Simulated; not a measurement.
Computed results, one entry a study.

```yaml
crystal:
  lattice:
    - [3.529, 0.0, 0.0]
    - [0.0, 3.529, 0.0]
    - [0.0, 0.0, 3.529]
  atoms:
    - { symbol: Co, position: [0.5, 0.0, 0.5], spin: 2.0 }
    - { symbol: Co, position: [0.5, 0.5, 0.0], spin: 2.0 }
    - { symbol: Co, position: [0.0, 0.5, 0.5], spin: 2.0 }
    - { symbol: "N", position: [0.5, 0.5, 0.5] }
    - { symbol: Be, position: [0.0, 0.0, 0.0] }
magnetization:
  spin_polarized: true
kpoints:
  mp_grid: { grid: [8, 8, 8] }
scf:
  occupations: { method: fermi_dirac, width: 0.05 }
hamiltonian:
  xc: pbesol
  pseudopotentials: { kind: paw, paw: { folder: soft_1 }, xc_functional: pbe }
relax:
  f_tol: 0.015
  max_steps: 70
  cell: {}
output:
  forces: true
  stress: true
# title: A hypothetical structure for BeCo3N
# method: DFT, PBEsol, plane-wave PAW, files of the set soft_1, scalar-relativistic, ferromagnetic start, cell and ions relaxed at zero pressure; PAW set soft_1
# program: unnamed code
# settings: cutoff 420 eV, 8×8×8 k-mesh, Fermi-Dirac occupations, smearing width 0.05 eV, collinear spin, PAW set soft 1, starting moments 2 2 2 0 0 μB
# cost: 1 run, 23 s in all on 4 threads of Intel Xeon Platinum 8488C (Sapphire Rapids), shared host (the runs of this entry)
# notes: In doubt: warnings of the run leave room for a lower electronic state, so energies may not be the lowest and differences between runs may mislead. The run is spin-polarised, with a total moment of -1.54 μB a cell (absolute 1.75). The program’s warnings: earlier solves read negative, negative dielectric reading and seeded moment not kept.
# space group, relaxed: Pm-3m
# conventional cell: a = 3.605, b = 3.605, c = 3.605 Å; α = 90.0°, β = 90.0°, γ = 90.0°
# volume per atom: 9.37 Å³ (guess 8.79)
# total moment: 1.54 μB in the cell of 5 atoms
```

[Logs are printed without paths, hosts, clocks, repeated set-up lines and the standing remarks that a program may print on its own settings, such as how far it seeks lower states.]

[Hosts, paths, dates, database ids (printed as entryN), source tags and the programs' standing remarks are cut or masked in the printed files.]
